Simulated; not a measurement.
# Na3TeF (model cell, started as antiperovskite): vibrational entropy S against temperature, fitted and tested on a withheld row

System: Na3TeF (model cell, started as antiperovskite), 1 Te, 1 F and 3 Na in the cell, space group Pm-3m. Cell as run: a = 4.667, b = 4.667, c = 4.667 Å, angles 90.0, 90.0, 90.0°, 5 atoms. From the study “Na3TeF (model cell, started as antiperovskite): from the cell to its phonons”.

Method: DFT PBEsol, scalar-relativistic, plane waves, PAW; PAW set soft_1. Settings shared by all rows: cutoff 420 eV, 8×8×8 k-mesh, 4×4×4 q-mesh, fixed occupations, PAW set soft 1. Without the field, the optical modes at Γ span 108 to 238 cm⁻¹. With the macroscopic field of the longitudinal modes the top of the zone-centre spectrum lies at 282 cm⁻¹, against 238 cm⁻¹ without it. Spin-orbit coupling is left out, which can matter for the heavy elements here. The starting cell was built on a prototype and not taken from a measurement, so the phase need not exist. These are harmonic frequencies at zero temperature: anharmonic shifts, linewidths and thermal expansion are left out.

Harmonic thermodynamic functions per atom, from the density of states. Interpolated from a 4×4×4 q mesh.

Results; the value marked ? is withheld:

```
temperature (K)  vibrational entropy S (J/mol-atom/K)
              0                                  0.00
             50                                  4.08
            100                                 12.86
            200                                 26.73
            300                                 36.10
            400                                 43.01
            500                                 48.44
            600                                 52.92
            700                                     ?
            800                                 60.03
            900                                 62.95
           1000                                 65.56
```

Fit the rows given and predict the vibrational entropy S at temperature = 700 K.

**Law.** At high temperature the harmonic entropy is S = 3R [ln(T/θ₀) + 1] + b/T², with kθ₀ the geometric mean of ħω, so S − 3R ln T is a straight line in 1/T² (3R = 24.943 J/(mol K), T in K). Only rows from 300 K up are used. In symbols, S − 3R ln T = c0 + c1 (10⁴/T²), with vibrational entropy S in J/mol-atom/K.

**Fit.** Least squares on 7 rows: the means are 0.0399084 for 10⁴/T² and -106.571 for S − 3R ln T; the sums about the means are Sxx = 0.00797109 and Sxy = 0.0449813. So c1 = Sxy/Sxx = 5.6431 and c0 = -106.571 − c1 × 0.0399084 = -106.796.

```
temperature (K)    10⁴/T²  S − 3R ln T  computed     fit  computed − fit
            300   0.11111    -106.1717     36.10  36.103          -0.003
            400    0.0625    -106.4375     43.01  43.004           0.006
            500      0.04    -106.5735     48.44  48.443          -0.003
            600  0.027778    -106.6412     52.92  52.922          -0.002
            800  0.015625    -106.7069     60.03  60.029           0.001
            900  0.012346    -106.7249     62.95  62.949           0.001
           1000      0.01    -106.7429     65.56  65.563          -0.003
```

The intercept is 3R (1 − ln θ₀), so θ₀ = exp(1 − c0/3R) = 197 K, or 137 cm⁻¹.

**Prediction.** At temperature = 700 K, 10⁴/T² = 0.020408, the fit gives S − 3R ln T = -106.6808, so the law predicts 56.725 J/mol-atom/K. The computed value is 56.73 J/mol-atom/K, within one unit of its last digit of the prediction. The row lies between fitted rows, so this is an interpolation.

Cost of the run (DFPT phonons, PBEsol, Na3TeF, 5 atoms, k-mesh 8×8×8, cutoff 420 eV, q-mesh 4×4×4): 17 min of wall time on 4 threads of Arm Neoverse V1, shared host.

[Logs are printed without paths, hosts, clocks, repeated set-up lines and the standing remarks that a program may print on its own settings, such as how far it seeks lower states.]

[Hosts, paths, dates, database ids (printed as entryN), source tags and the programs' standing remarks are cut or masked in the printed files.]
